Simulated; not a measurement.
**Collinear magnetic orders of 1 ML Fe on W(001), 1 substrate layers**

Does 1 ML Fe on W(001), 1 substrate layers prefer parallel or opposed moments?

Calculated with an electronic-structure code; LDA; plane-wave spin-polarised DFT, collinear, PAW, relaxation of atoms; PAW set soft_1.

Most raw output is cut from this account.

## 1. The structure

The cell holds 2 atoms: 1 W and 1 Fe. Its edges and angles: a = 3.165 Å, b = 3.165 Å, c = 15.382 Å, α = 90.0°, β = 90.0°, γ = 90.0°. pseudomorphic film on the measured substrate lattice, hard-sphere layer spacings, unrelaxed, 14 A of vacuum. Vacuum lies along c.

## 2. A first, coarse relaxation

The free atoms are relaxed at fixed cell.

The input, input.yaml:

```yaml
crystal:
  lattice:
    - [3.16469, 0.0, 0.0]
    - [0.0, 3.16469, 0.0]
    - [0.0, 0.0, 15.382431]
  atoms:
    - { symbol: W, position: [0.0, 0.0, 0.455065] }
    - { symbol: Fe, position: [0.5, 0.5, 0.544935], spin: 2.8 }
magnetization:
  spin_polarized: true
kpoints:
  mp_grid: { grid: [8, 8, 1] }
hamiltonian:
  xc: lda
  pseudopotentials: { kind: paw, paw: { folder: soft_1 }, xc_functional: pbe }
scf:
  occupations: { method: fermi_dirac, width: 0.1 }
  lower_state_search: "off"
relax:
  adjacent_minimum: "off"
  f_tol: 0.05
  max_steps: 40
```

Command:

```
$ dft run input.yaml --threads 4 --pin off --max-ram 8192MiB --backend cpu --events-out ev --progress --plain --runs-dir out
```

It took 26 s on 4 threads of Arm Neoverse V1, shared host; peak memory 0.34 GiB.

Step by step:

| step | energy less that of the first step (eV) | largest force component (eV/Å) |
| --- | --- | --- |
| 1 | 0.0000 | 2.5654 |
| 2 | -0.8056 | 0.7215 |
| 3 | -0.8415 | 0.0764 |
| 4 | -0.8427 | 0.0708 |
| 5 | -0.7892 | 0.5457 |
| 6 | -0.8431 | 0.0261 |

Relaxation step 5 was tried and not accepted.

The run keeps the 8 symmetry operations that it works with, so distortions that break them were not tested.

The atoms that moved most (Å):

| atom | dx | dy | dz | length |
| --- | --- | --- | --- | --- |
| W1 | 0.000 | 0.000 | 0.272 | 0.272 |
| Fe2 | 0.000 | 0.000 | -0.272 | 0.272 |

The relaxed structure:

```
W Fe
1.0
     3.16469    0.00000    0.00000
     0.00000    3.16469    0.00000
     0.00000    0.00000   15.38243
W Fe
1 1
Direct
  0.00000 0.00000 0.47275
  0.50000 0.50000 0.52725
```

The relaxation ends 422 meV an atom lower, with a largest force component of 0.026 eV/Å.

## 3. Relaxation

Starting from the last geometry, the atoms are relaxed further.

input.yaml, the sections that differ from step 2:

```yaml
crystal:
  lattice:
    - [3.16469, 0.0, 0.0]
    - [0.0, 3.16469, 0.0]
    - [0.0, 0.0, 15.382431]
  atoms:
    - { symbol: W, position: [0.0, 0.0, 0.47274964] }
    - { symbol: Fe, position: [0.5, 0.5, 0.52725036], spin: 2.8 }
kpoints:
  mp_grid: { grid: [12, 12, 1] }
relax:
  adjacent_minimum: "off"
  f_tol: 0.01
  max_steps: 60
# magnetization, hamiltonian, scf: as in step 2
```

Elapsed: 19 s, on 4 threads; peak memory 0.44 GiB.

Hardly anything moved in the relaxation; the energy changed by under 0.2 meV an atom.

## 4. Order 1, typed as ferro +

The first start has every moment pointing the same way.

input.yaml, the sections that differ from step 3:

```yaml
crystal:
  lattice:
    - [3.16469, 0.0, 0.0]
    - [0.0, 3.16469, 0.0]
    - [0.0, 0.0, 15.382431]
  atoms:
    - { symbol: W, position: [0.0, 0.0, 0.47280972] }
    - { symbol: Fe, position: [0.5, 0.5, 0.52719028], spin: 2.8 }
checkpoint:
  write: ground.run
  compress: false
  write_wavefunctions: false
  write_every: 100000
# magnetization, kpoints, hamiltonian, scf: as in step 3
# relax: removed
```

It took 10 s on 4 threads; peak memory 0.41 GiB; 39 s of CPU time.

Site moment by atom:

| atom | site moment (μB) |
| --- | --- |
| W1 | 0.002 |
| Fe2 | 0.143 |

The run ends non-magnetic by the rule used here (no moment over 0.15 μB; the largest is 0.143).

## 5. Start 2: antiferro q=(1/2,1/2,0) +−

Wavevectors q are in fractions of the reciprocal vectors of the first cell as typed.

Now an order with opposed moments, at the same cutoff and smearing.

This order needs a doubled cell of 4 atoms.

input.yaml, the sections that differ from step 4:

```yaml
crystal:
  lattice:
    - [6.32938, 0.0, 0.0]
    - [3.16469, 3.16469, 0.0]
    - [0.0, 0.0, 15.382431]
  atoms:
    - { symbol: W, position: [0.0, 0.0, 0.47280972] }
    - { symbol: W, position: [0.5, 0.0, 0.47280972] }
    - { symbol: Fe, position: [0.0, 0.5, 0.52719028], spin: 2.8 }
    - { symbol: Fe, position: [0.5, 0.5, 0.52719028], spin: -2.8 }
kpoints:
  mp_grid: { grid: [6, 12, 1] }
# magnetization, hamiltonian, scf, checkpoint: as in step 4
```

Run time: 16 s. Hardware: 4 threads; peak memory 0.69 GiB; 61 s of CPU time.

Site moment by atom:

| atom | site moment (μB) |
| --- | --- |
| W1 | 0.000 |
| W2 | 0.000 |
| Fe3 | 0.585 |
| Fe4 | -0.585 |

The run ends antiferromagnetic, with moments up to 0.585 μB, 1.36 meV an atom below the first run in free energy.

## 6. Run 3 (antiferro q=(0,1/2,0) +−)

A self-consistent run from these starting moments shows which magnetic state they lead to.

This order needs a doubled cell of 4 atoms.

This run holds the same structure in another cell (a 6.329 → 3.165 Å, b 4.476 → 6.329 Å, γ 45.0 → 90.0°).

input.yaml, the sections that differ from step 5:

```yaml
crystal:
  lattice:
    - [3.16469, 0.0, 0.0]
    - [0.0, 6.32938, 0.0]
    - [0.0, 0.0, 15.382431]
  atoms:
    - { symbol: W, position: [0.0, 0.0, 0.47280972] }
    - { symbol: W, position: [0.0, 0.5, 0.47280972] }
    - { symbol: Fe, position: [0.5, 0.25, 0.52719028], spin: 2.8 }
    - { symbol: Fe, position: [0.5, 0.75, 0.52719028], spin: -2.8 }
kpoints:
  mp_grid: { grid: [12, 6, 1] }
# magnetization, hamiltonian, scf, checkpoint: as in step 5
```

Wall time 37 s (4 threads); peak memory 0.8 GiB; 2.4 min of CPU time.

Site moment by atom:

| atom | site moment (μB) |
| --- | --- |
| W1 | 0.00 |
| W2 | 0.00 |
| Fe3 | 1.09 |
| Fe4 | -1.09 |

The run ends antiferromagnetic, with moments up to 1.09 μB, 15.9 meV an atom below the first run in free energy.

## 7. Ranking

Lowest of the starts tried; no proof of the ground state; «order kept» is no where a typed moment turned over or fell under 0.15 μB. Ranking, by row:

| typed order | final state | order kept | energy over the lowest (meV an atom) | energy (meV a magnetic atom) | largest moment (μB) | net moment (μB a cell) | atoms |
| --- | --- | --- | --- | --- | --- | --- | --- |
| antiferro q=(0,1/2,0) +- | antiferromagnetic | yes | 0 | 0 | 1.086 | 0 | 4 |
| antiferro q=(1/2,1/2,0) +- | antiferromagnetic | yes | 14.51 | 29.02 | 0.585 | 0 | 4 |
| ferro + | non-magnetic | no | 15.87 | 31.73 | 0.143 | 0.17 | 2 |

## 8. Results

| Property | Result |
| --- | --- |
| lowest state found | antiferromagnetic (typed antiferro q=(0,1/2,0) +−) |
| largest site moment in that state | 1.09 μB |
| net moment a cell in that state | 0 μB |
| next state | antiferromagnetic, 29.0 meV a magnetic atom higher |

Of the runs that finished, the antiferromagnetic state from the start «antiferro q=(0,1/2,0) +−» lies lowest, with moments up to 1.09 μB, 29 meV a magnetic atom below the next, another antiferromagnetic state. 1 of 3 starts lost or turned typed moments, so their energies belong to the state reached, not the one typed. A coupling run on the lowest state with moments reads a negative rotation (-1.9 meV a cell at q = (-0.50, 0.00, 0.00) of its cell, a point of a coarse mesh), so another order, collinear or not, may lie lower; for orders in the ranking the self-consistent energies outweigh this reading. These are free energies at a smearing of 0.1 eV; extrapolated to zero width the step to the next state is 38.7 meV a magnetic atom.

To bear in mind: Only free energies at a smearing of 0.1 eV are compared; with states at the Fermi level the differences shift at zero width. Only 3 distinct end states were reached, which is no proof of the ground state: further patterns and wavevectors are not in the ranking. The program's own search for lower states was off in the run that this rests on.

[Logs and program files are shortened in this print: banners, set-up blocks, solver, clock and traceback lines can be left out without a mark of their own.]

[Logs are printed without paths, hosts, clocks, repeated set-up lines and the standing remarks that a program may print on its own settings, such as how far it seeks lower states.]

[Hosts, paths, dates, database ids (printed as entryN), source tags and the programs' standing remarks are cut or masked in the printed files.]

[Where a cell is said to come from a database of computed structures, the database is the Materials Project.]
